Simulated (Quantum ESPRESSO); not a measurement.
# Angle-resolved view of the (110) face of zinc-blende InP (14-atom slab), part 2 of 4

Aim: the bands that angle-resolved photoemission would see on the (110) face of zinc-blende InP (14-atom slab), and the vacuum level. Spin–orbit coupling is left out of the bands unless a step names it.

Quantum ESPRESSO 7.5; DFT, PBEsol, plane waves, ultrasoft GBRV pseudopotentials, scalar-relativistic.

So far: Starting point; Relaxation.

**3. Self-consistent run**

The self-consistent run comes first.

scf.in

```
&control
  calculation = 'scf'
  prefix = 'pes'
  outdir = './tmp'
  pseudo_dir = './pp'
  tprnfor = .true.
/
&system
  ibrav = 0
  nat = 14
  ntyp = 2
  ecutwfc = 40.0
  ecutrho = 200.0
  occupations = 'smearing'
  nbnd = 84
  smearing = 'fd'
  degauss = 0.00147
/
&electrons
  conv_thr = 8.4e-08
  mixing_beta = 0.3
  electron_maxstep = 120
  mixing_mode = 'local-TF'
/
ATOMIC_SPECIES
P 30.9738 p_pbesol_v1.5.uspp.F.UPF
In 114.8180 in_pbesol_v1.4.uspp.F.UPF
CELL_PARAMETERS angstrom
 4.150009810 0.000000000 0.000000000
 0.000000000 5.869001980 0.000000000
 0.000000000 0.000000000 26.750029510
ATOMIC_POSITIONS crystal
P 0.500000000 0.260053620 0.742439020
In 0.000000000 0.044997030 0.717614960
In 0.500000000 0.477715670 0.659340320
P 0.000000000 0.731194010 0.654620680
In 0.000000000 0.000000000 0.577570190
P 0.500000000 0.250000000 0.577570190
In 0.500000000 0.500000000 0.500000000
P 0.000000000 0.750000000 0.500000000
In 0.000000000 0.000000000 0.422429810
P 0.500000000 0.250000000 0.422429810
In 0.500000000 0.477715670 0.340659680
P 0.000000000 0.731194010 0.345379320
In 0.000000000 0.044997030 0.282385040
P 0.500000000 0.260053620 0.257560980
K_POINTS automatic
6 6 1 0 0 0
```

Launch:

```sh
OMP_NUM_THREADS=1 mpirun -n 4 pw.x -nk 4 -in scf.in > scf.out
```

Log:

```text
[banner, memory and clock lines left out]
Program PWSCF v.7.5 starts

          URL

     Message from routine setup:
     using ibrav=0 with symmetry is DISCOURAGED, use correct ibrav instead

     G-vector sticks info

     bravais-lattice index     =            0
     lattice parameter (alat)  =       7.8424  a.u.
     unit-cell volume          =    4396.7750 (a.u.)^3
     number of atoms/cell      =           14
     number of atomic types    =            2
     number of electrons       =       126.00
     number of Kohn-Sham states=           84
     kinetic-energy cutoff     =      40.0000  Ry
     charge density cutoff     =     200.0000  Ry
     scf convergence threshold =      8.4E-08
     mixing beta               =       0.3000
     number of iterations used =            8  local-TF  mixing
     Exchange-correlation= SLA  PW   PSX  PSC
                           (   1   4  10   8   0   0   0)

     celldm(1)=   7.842382  celldm(2)=   0.000000  celldm(3)=   0.000000
     celldm(4)=   0.000000  celldm(5)=   0.000000  celldm(6)=   0.000000

     crystal axes: (cart. coord. in units of alat)
               a(1) = (   1.000000   0.000000   0.000000 )
               a(2) = (   0.000000   1.414214   0.000000 )
               a(3) = (   0.000000   0.000000   6.445775 )

     reciprocal axes: (cart. coord. in units 2 pi/alat)
               b(1) = (  1.000000  0.000000  0.000000 )
               b(2) = (  0.000000  0.707107  0.000000 )
               b(3) = (  0.000000  0.000000  0.155140 )

     PseudoPot. # 1 for P  read from file:
     ./pp/p_pbesol_v1.5.uspp.F.UPF
     Pseudo is Ultrasoft + core correction, Zval =  5.0
     Generated by new atomic code, or converted to UPF format
     Using radial grid of  903 points,  6 beta functions with:
                l(1) =   0
                l(2) =   0
                l(3) =   1
                l(4) =   1
                l(5) =   2
                l(6) =   2
     Q(r) pseudized with  8 coefficients,  rinner =    1.300   1.300   1.300
                                                       1.300   1.300

     PseudoPot. # 2 for In read from file:
     ./pp/in_pbesol_v1.4.uspp.F.UPF
     Pseudo is Ultrasoft + core correction, Zval = 13.0
     Generated by new atomic code, or converted to UPF format
     Using radial grid of  889 points,  6 beta functions with:
                l(1) =   0
                l(2) =   0
                l(3) =   1
                l(4) =   1
                l(5) =   2
                l(6) =   2
     Q(r) pseudized with  6 coefficients,  rinner =    1.400   1.400   1.400
                                                       1.400   1.400

     atomic species   valence    mass     pseudopotential
     P                 5.00    30.97380     P ( 1.00)
     In               13.00   114.81800     In( 1.00)

      4 Sym. Ops. (no inversion) found

   Cartesian axes

     site n.     atom                  positions (alat units)
         1        P      tau(   1) = (   0.5000000   0.3677715   4.7855949  )
         2        In     tau(   2) = (   0.0000000   0.0636354   4.6255846  )
         3        In     tau(   3) = (   0.5000000   0.6755922   4.2499594  )
         4        P      tau(   4) = (   0.0000000   1.0340648   4.2195376  )
         5        In     tau(   5) = (   0.0000000   0.0000000   3.7228875  )
         6        P      tau(   6) = (   0.5000000   0.3535535   3.7228875  )
         7        In     tau(   7) = (   0.5000000   0.7071070   3.2228875  )
         8        P      tau(   8) = (   0.0000000   1.0606605   3.2228875  )
         9        In     tau(   9) = (   0.0000000   0.0000000   2.7228875  )
        10        P      tau(  10) = (   0.5000000   0.3535535   2.7228875  )
        11        In     tau(  11) = (   0.5000000   0.6755922   2.1958157  )
        12        P      tau(  12) = (   0.0000000   1.0340648   2.2262374  )
        13        In     tau(  13) = (   0.0000000   0.0636354   1.8201904  )
        14        P      tau(  14) = (   0.5000000   0.3677715   1.6601801  )

     number of k points=    16  Fermi-Dirac smearing, width (Ry)=  0.0015
                       cart. coord. in units 2pi/alat
        k(    1) = (   0.0000000   0.0000000   0.0000000), wk =   0.0555556
        k(    2) = (   0.0000000   0.1178511   0.0000000), wk =   0.1111111
        k(    3) = (   0.0000000   0.2357022   0.0000000), wk =   0.1111111
        k(    4) = (   0.0000000  -0.3535533   0.0000000), wk =   0.0555556
        k(    5) = (   0.1666667   0.0000000   0.0000000), wk =   0.1111111
        k(    6) = (   0.1666667   0.1178511   0.0000000), wk =   0.2222222
        k(    7) = (   0.1666667   0.2357022   0.0000000), wk =   0.2222222
        k(    8) = (   0.1666667  -0.3535533   0.0000000), wk =   0.1111111
        k(    9) = (   0.3333333   0.0000000   0.0000000), wk =   0.1111111
        k(   10) = (   0.3333333   0.1178511   0.0000000), wk =   0.2222222
        k(   11) = (   0.3333333   0.2357022   0.0000000), wk =   0.2222222
        k(   12) = (   0.3333333  -0.3535533   0.0000000), wk =   0.1111111
        k(   13) = (  -0.5000000   0.0000000   0.0000000), wk =   0.0555556
        k(   14) = (  -0.5000000   0.1178511   0.0000000), wk =   0.1111111
        k(   15) = (  -0.5000000   0.2357022   0.0000000), wk =   0.1111111
        k(   16) = (  -0.5000000  -0.3535533   0.0000000), wk =   0.0555556

     Dense  grid:   210017 G-vectors     FFT dimensions: (  36,  50, 240)

     Smooth grid:   150373 G-vectors     FFT dimensions: (  32,  45, 216)

     Initial potential from superposition of free atoms

     starting charge     115.4989, renormalised to     126.0000

     negative rho (up, down):  5.505E-04 0.000E+00
     Starting wfcs are   91 randomized atomic wfcs

     per-process dynamical memory:   281.4 Mb

     Self-consistent Calculation

     iteration #  1     ecut=    40.00 Ry     beta= 0.30
     Davidson diagonalization with overlap
     ethr =  1.00E-02,  avg # of iterations =  5.1

     negative rho (up, down):  6.591E-03 0.000E+00

     total energy              =   -1043.47624217 Ry
     estimated scf accuracy    <      17.77948737 Ry

     iteration #  2     ecut=    40.00 Ry     beta= 0.30
     Davidson diagonalization with overlap
     ethr =  1.00E-02,  avg # of iterations =  1.0

     negative rho (up, down):  3.884E-02 0.000E+00

     total energy              =   -1039.12722789 Ry
     estimated scf accuracy    <       8.88390922 Ry

     iteration #  3     ecut=    40.00 Ry     beta= 0.30
     Davidson diagonalization with overlap
     ethr =  7.05E-03,  avg # of iterations =  2.0

[...]
estimated scf accuracy    <       0.00144378 Ry

     iteration # 11     ecut=    40.00 Ry     beta= 0.30
     Davidson diagonalization with overlap
     c_bands:  1 eigenvalues not converged
     ethr =  1.15E-06,  avg # of iterations = 12.8

     negative rho (up, down):  9.711E-04 0.000E+00

     total energy              =   -1040.69607528 Ry
     estimated scf accuracy    <       0.00271463 Ry

     iteration # 12     ecut=    40.00 Ry     beta= 0.30
     Davidson diagonalization with overlap
     ethr =  1.15E-06,  avg # of iterations =  3.4

     negative rho (up, down):  1.164E-03 0.000E+00

     total energy              =   -1040.69630118 Ry
     estimated scf accuracy    <       0.00021703 Ry

     iteration # 13     ecut=    40.00 Ry     beta= 0.30
     Davidson diagonalization with overlap
     ethr =  1.72E-07,  avg # of iterations =  2.0

     negative rho (up, down):  2.617E-04 0.000E+00

     total energy              =   -1040.69636020 Ry
     estimated scf accuracy    <       0.00003178 Ry

     iteration # 14     ecut=    40.00 Ry     beta= 0.30
     Davidson diagonalization with overlap
     ethr =  2.52E-08,  avg # of iterations =  7.4

     negative rho (up, down):  8.566E-05 0.000E+00

     total energy              =   -1040.69636985 Ry
     estimated scf accuracy    <       0.00000643 Ry

     iteration # 15     ecut=    40.00 Ry     beta= 0.30
     Davidson diagonalization with overlap
     ethr =  5.10E-09,  avg # of iterations =  2.2

     negative rho (up, down):  3.119E-04 0.000E+00

     total energy              =   -1040.69637664 Ry
     estimated scf accuracy    <       0.00000376 Ry

     iteration # 16     ecut=    40.00 Ry     beta= 0.30
     Davidson diagonalization with overlap
     ethr =  2.98E-09,  avg # of iterations =  4.6

     negative rho (up, down):  3.175E-04 0.000E+00

     total energy              =   -1040.69637765 Ry
     estimated scf accuracy    <       0.00000122 Ry

     iteration # 17     ecut=    40.00 Ry     beta= 0.30
     Davidson diagonalization with overlap
     ethr =  9.65E-10,  avg # of iterations =  2.0

     negative rho (up, down):  3.571E-04 0.000E+00

     End of self-consistent calculation

          k = 0.0000 0.0000 0.0000 ( 18797 PWs)   bands (ev):

   -12.9738 -12.9664 -12.9658 -12.9363 -12.9121 -12.8766 -12.8272 -12.8151
   -12.8101 -12.8090 -12.7953 -12.7881 -12.7816 -12.7775 -12.7532 -12.7458
   -12.7440 -12.7440 -12.7219 -12.7176 -12.7144 -12.6906 -12.6649 -12.6578
   -12.6561 -12.6528 -12.6514 -12.6506 -12.6432 -12.6391 -12.6345 -12.5796
   -12.5792 -12.5607 -12.5600 -10.0064  -9.6044  -9.0263  -8.3784  -7.9149
    -7.7152  -7.7076  -4.3634  -4.1250  -3.6581  -2.9315  -2.2303  -1.9027
    -1.6860  -1.0719  -1.0416  -0.8582  -0.8049  -0.5481  -0.1077   0.0863
     0.1638   0.4310   0.9362   1.0822   1.0973   1.2509   1.3549   2.2947
     3.0525   3.1102   3.4646   3.4969   3.8485   4.0342   4.0771   4.4749
     5.1511   5.3269   5.5170   5.5388   5.5647   5.8216   5.9157   6.0127
     6.0503   6.3462   6.4997   6.7257

          k = 0.0000 0.1179 0.0000 ( 18754 PWs)   bands (ev):

   -12.9755 -12.9737 -12.9635 -12.9287 -12.9080 -12.8780 -12.8334 -12.8111
   -12.8068 -12.8063 -12.7998 -12.7848 -12.7783 -12.7722 -12.7555 -12.7488
   -12.7457 -12.7449 -12.7267 -12.7236 -12.7197 -12.6886 -12.6653 -12.6591
   -12.6587 -12.6543 -12.6525 -12.6481 -12.6434 -12.6389 -12.6330 -12.5786
   -12.5781 -12.5596 -12.5591  -9.9029  -9.5104  -8.9551  -8.3602  -8.0246
    -7.9347  -7.8837  -4.0715  -4.0708  -3.8294  -3.1479  -2.3457  -1.8198
[...]
6.1513   6.4193   6.4245   6.5499

          k = 0.0000 0.2357 0.0000 ( 18724 PWs)   bands (ev):

[...]
6.4066   6.4454   6.6322   6.6920

          k = 0.0000-0.3536 0.0000 ( 18754 PWs)   bands (ev):

[...]
6.4031   6.4659   6.8855   6.9639

          k = 0.1667 0.0000 0.0000 ( 18764 PWs)   bands (ev):

[...]
6.3816   6.4336   6.5572   6.6808

          k = 0.1667 0.1179 0.0000 ( 18761 PWs)   bands (ev):

[...]
6.4028   6.5407   6.6586   6.7363

          k = 0.1667 0.2357 0.0000 ( 18788 PWs)   bands (ev):

[...]
6.4083   6.5541   6.6815   6.7320

          k = 0.1667-0.3536 0.0000 ( 18764 PWs)   bands (ev):

[...]
6.3985   6.5933   6.6246   6.9970

          k = 0.3333 0.0000 0.0000 ( 18778 PWs)   bands (ev):

[...]
6.8715   7.1745   7.2137   7.6005

          k = 0.3333 0.1179 0.0000 ( 18781 PWs)   bands (ev):

[...]
6.8906   7.1113   7.1869   7.3997

          k = 0.3333 0.2357 0.0000 ( 18802 PWs)   bands (ev):

[...]
6.6602   7.0942   7.1226   7.3276

          k = 0.3333-0.3536 0.0000 ( 18840 PWs)   bands (ev):

[...]
6.6081   6.7840   7.0813   7.4475

          k =-0.5000 0.0000 0.0000 ( 18788 PWs)   bands (ev):

[...]
6.6128   7.2202   7.5449   8.0879

          k =-0.5000 0.1179 0.0000 ( 18812 PWs)   bands (ev):

[...]
7.2301   7.5418   7.5547   7.6019

          k =-0.5000 0.2357 0.0000 ( 18790 PWs)   bands (ev):

[...]
7.1622   7.3322   7.3714   7.8634

          k =-0.5000-0.3536 0.0000 ( 18844 PWs)   bands (ev):

[...]
-12.7408 -12.7193 -12.7016 -12.6928 -12.6813 -12.6785 -12.6784 -12.6608
   -12.6538 -12.6513 -12.6399 -12.6395 -12.6383 -12.6277 -12.6237 -12.5847
   -12.5829 -12.5582 -12.5579  -8.3218  -8.2869  -8.0807  -7.9626  -7.8184
    -7.4785  -7.4261  -4.5152  -4.4343  -4.2953  -4.0750  -4.0046  -3.9907
    -3.9755  -1.5942  -1.5911  -1.4575  -1.3722  -0.9770  -0.8888  -0.6945
    -0.4146  -0.1668   0.0421   0.0434   0.2373   0.6261   0.7222   2.5879
     3.2326   3.3258   4.2377   4.4255   4.4684   4.6738   5.1394   5.3276
     5.4210   5.5870   5.6706   5.8281   6.0992   6.3118   6.3480   6.6703
     6.6776   6.8272   7.0576   7.9452

     the Fermi energy is     1.8255 ev

!    total energy              =   -1040.69637782 Ry
     estimated scf accuracy    <       0.00000008 Ry
     smearing contrib. (-TS)   =      -0.00000000 Ry
     internal energy E=F+TS    =   -1040.69637782 Ry

     The total energy is F=E-TS. E is the sum of the following terms:
     one-electron contribution =   -4639.93758019 Ry
     hartree contribution      =    2379.64506564 Ry
     xc contribution           =    -302.66681182 Ry
     ewald contribution        =    1522.26294855 Ry

     convergence has been achieved in  17 iterations

     negative rho (up, down):  3.571E-04 0.000E+00

     Forces acting on atoms (cartesian axes, Ry/au):

     atom    1 type  1   force =     0.00000000   -0.00109636   -0.00200487
     atom    2 type  2   force =     0.00000000    0.00711506    0.00047144
     atom    3 type  2   force =     0.00000000    0.00436812    0.00167449
     atom    4 type  1   force =     0.00000000    0.00066720   -0.00467703
     atom    5 type  2   force =     0.00000000   -0.00816702    0.00076137
     atom    6 type  1   force =     0.00000000   -0.00292046    0.00537902
     atom    7 type  2   force =     0.00000000    0.00242413    0.00000000
     atom    8 type  1   force =     0.00000000   -0.00235719    0.00000000
     atom    9 type  2   force =     0.00000000   -0.00816702   -0.00076137
     atom   10 type  1   force =    -0.00000000   -0.00292046   -0.00537902
     atom   11 type  2   force =     0.00000000    0.00436812   -0.00167449
     atom   12 type  1   force =    -0.00000000    0.00066720    0.00467703
     atom   13 type  2   force =     0.00000000    0.00711506   -0.00047144
     atom   14 type  1   force =     0.00000000   -0.00109636    0.00200487

     Total force =     0.020530     Total SCF correction =     0.000699

     XML data file, charge density, pseudopotentials, collected wavefunctions

                                        0.00s GPU  (     473 calls)
```

It took 6.9 min on 4 MPI ranks of Arm Neoverse V1, shared host.

Numbers from this step:

```yaml
free_energy: -14159.3956 eV
fermi_energy: 1.825 eV
gap_on_the_k_mesh: 0.9399 eV
```

**4. Planar potential and vacuum level**

pp.x writes the bare plus Hartree potential and average.x takes its planar mean, whose flat part in the vacuum is the vacuum level.

pp.in

```
&inputpp
  prefix = 'pes'
  outdir = './tmp'
  filplot = 'v.dat'
  plot_num = 11
/
```

average.in

```
1
v.dat
1.0
400
3
3.779
```

Launch:

```sh
OMP_NUM_THREADS=1 pp.x -in pp.in > pp.out
OMP_NUM_THREADS=1 average.x < average.in > average.out
```

Log:

```text
[banner, memory and clock lines left out]
Program POST-PROC v.7.5 starts

          URL

     ./tmp/pes.save/

     IMPORTANT: XC functional enforced from input :
     Exchange-correlation= PBESOL
                           (   1   4  10   8   0   0   0)
     Any further DFT definition will be discarded
     Please, verify this is what you really want

     G-vector sticks info

     negative rho (up, down):  3.571E-04 0.000E+00

     Calling punch_plot, plot_num =  11
     Writing data to file  v.dat
     Message from routine chdens:
     namelist plot not found or invalid, exiting
```

Wall time 3.6 s (1 MPI rank).

This step gave:

| Quantity | Value |
| --- | --- |
| ionisation potential, upper face | 5.157 eV |
| upper vacuum level less the lowest empty level (Kohn–Sham affinity) | 4.217 eV |
| ionisation potential, lower face | 5.157 eV |

The planar mean, electrostatic potential oscillates, so the rows of the table below give means over windows of 2.07 Å about each position, cut where the curve ends. Its maxima inside the range that stand out by 2 % of the span (Å: eV): 8.2: -2.43, 10.2: 0.876, 12.3: 0.452, 14.4: 0.452, 16.5: 0.876, 18.5: -2.43. Its minima: 7.2: -6.84, 9.2: -9.81, 11.3: -9.59, 13.4: -9.65, 15.4: -9.59, 17.6: -9.81, 19.6: -6.84.

From the valence-band maximum. The planar mean, electrostatic potential by z; means over each step:

```tsv
z (Å)	planar mean, electrostatic potential (eV)
1.03	5.16
3.10	5.15
5.17	4.62
7.24	-3.87
9.31	-4.81
11.38	-4.38
13.45	-4.46
15.52	-4.35
17.59	-5.06
19.66	-3.47
21.73	4.81
23.80	5.16
25.87	5.16
```

(Part 2 of 4 ends here.)

[Logs are printed without paths, hosts, clocks, repeated set-up lines and the standing remarks that a program may print on its own settings, such as how far it seeks lower states.]

[Hosts, paths, dates, database ids (printed as entryN), source tags and the programs' standing remarks are cut or masked in the printed files.]

[Maps of the electrostatic potential energy from the unnamed code leave out the sawtooth potential of an applied field or a dipole correction, so their vacuum need not be flat; work functions include it.]
